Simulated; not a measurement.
Records of electronic-structure calculations.

```
Work function of Fe(100): what the settings cost and change
1.0
     2.87000    0.00000    0.00000
     0.00000    2.87000    0.00000
     0.00000    0.00000   26.61000
Fe
7
Direct
  0.00000 0.00000 0.33822
  0.50000 0.50000 0.39215
  0.00000 0.00000 0.44607
  0.50000 0.50000 0.50000
  0.00000 0.00000 0.55393
  0.50000 0.50000 0.60785
  0.00000 0.00000 0.66178
# method: plane-wave DFT, PBE, built-in PAW (and 7 further levels or steps)
# program: unnamed code
# settings of one run: metal Fe, face 100, setting PBE, built-in PAW (420 eV), starting moments 2.5 2.5 2.5 2.5 2.5 2.5 2.5 μB
# cost: 10 runs, 62 min in all on 4 threads of Arm Neoverse N1, shared host (the runs of this entry)
# notes: The program’s warnings: xc potential rough in thin density. The ladder’s slabs use the tabulated experimental lattice constant (two decimals; a low-temperature value for the alkali metals).
# work function, PBE, built-in PAW (420 eV): 3.857 eV
# work function, LDA, built-in PAW (420 eV): 4.247 eV
# work function, RPBE, built-in PAW (420 eV): 3.682 eV
# work function, r2SCAN, built-in PAW (500 eV): 3.769 eV
# work function, PBE, all layers relaxed: 3.881 eV
```

[Logs are printed without paths, hosts, clocks, repeated set-up lines and the standing remarks that a program may print on its own settings, such as how far it seeks lower states.]

[Hosts, paths, dates, database ids (printed as entryN), source tags and the programs' standing remarks are cut or masked in the printed files.]

[Maps of the electrostatic potential energy from the program leave out the sawtooth potential of an applied field or a dipole correction, so their vacuum need not be flat; planar profiles and work functions include it.]
